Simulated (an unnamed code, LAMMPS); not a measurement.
# What went wrong? liquid (Cs,Na,K)Cl at 1200 K (62 atoms)

Program: the unnamed code. The cell: 12 Cs, 10 Na, 9 K and 31 Cl.

The input, input.yaml:

```yaml
crystal:
  lattice:
    - [13.6986, 0.0, 0.0]
    - [0.0, 13.6986, 0.0]
    - [0.0, 0.0, 13.6986]
  atoms:
    - { symbol: Cs, position: [0.82083, 0.89003, 0.51292] }
    - { symbol: Cs, position: [0.45954, 0.61903, 0.48896] }
    - { symbol: Cs, position: [0.60374, 0.9093, 0.82604] }
    - { symbol: Cs, position: [0.9175, 0.97526, 0.16489] }
    - { symbol: Cs, position: [0.65142, 0.67054, 0.74724] }
    - { symbol: Cs, position: [0.20509, 0.53288, 0.66888] }
    - { symbol: Cs, position: [0.97127, 0.12871, 0.899] }
    - { symbol: Cs, position: [0.92322, 0.15823, 0.52355] }
    - { symbol: Cs, position: [0.61869, 0.15224, 0.12225] }
    - { symbol: Cs, position: [0.59613, 0.23075, 0.72033] }
    - { symbol: Cs, position: [0.25424, 0.45356, 0.95975] }
    - { symbol: Cs, position: [0.29518, 0.06531, 0.27809] }
    - { symbol: Na, position: [0.26087, 0.30166, 0.40698] }
    - { symbol: Na, position: [0.64043, 0.28011, 0.40985] }
    - { symbol: Na, position: [0.02502, 0.80805, 0.76891] }
    - { symbol: Na, position: [0.75014, 0.3308, 0.02694] }
    - { symbol: Na, position: [0.43103, 0.34108, 0.18323] }
    - { symbol: Na, position: [0.37327, 0.74316, 0.2177] }
    [... 38 atom lines left out ...]
    - { symbol: Cl, position: [0.83209, 0.35497, 0.35516] }
    - { symbol: Cl, position: [0.12226, 0.988, 0.92982] }
    - { symbol: Cl, position: [0.39019, 0.88061, 0.38288] }
    - { symbol: Cl, position: [0.53661, 0.12689, 0.33606] }
    - { symbol: Cl, position: [0.71349, 0.13755, 0.58527] }
    - { symbol: Cl, position: [0.69609, 0.49064, 0.5512] }
kpoints:
  Mp_grid: { grid: [1, 1, 1] }
hamiltonian:
  xc: pbe
scf:
  occupations: { method: gaussian, width: 0.05 }
  max_iter: 60
output:
  forces: true
```

The run is started by

```
$ dft run input.yaml --threads 4 --pin off --max-ram 8192MiB --backend cpu --events-out ev --progress --plain --runs-dir out
```

The program printed:

```text
Error: YAML parse error: error: line 70 column 3: unknown field `Mp_grid`, expected one of mp_grid, list, band_path, initial_grid, further_shifts
  --> <input>:70:3
   |
68 |     - { symbol: Cl, position: [0.69609, 0.49064, 0.5512] }
69 | kpoints:
70 |   Mp_grid: { grid: [1, 1, 1] }
   |   ^ unknown field `Mp_grid`, expected one of mp_grid, list, band_path, initial_grid, further_shifts
71 | hamiltonian:
72 |   xc: pbe
   |
```

Elapsed: 0.02 s, on 4 threads of Arm Neoverse V2, shared host; peak memory 0.021 GiB.

What is at fault here, and what would mend it?

A misspelt key: kpoints.mp_grid = "Mp_grid".

The fix is to spell the key as the program knows it.

The program refused it before any cycle.

[Logs are printed without paths, hosts, clocks, repeated set-up lines and the standing remarks that a program may print on its own settings, such as how far it seeks lower states.]

[Hosts, paths, dates, database ids (printed as entryN), source tags and the programs' standing remarks are cut or masked in the printed files.]
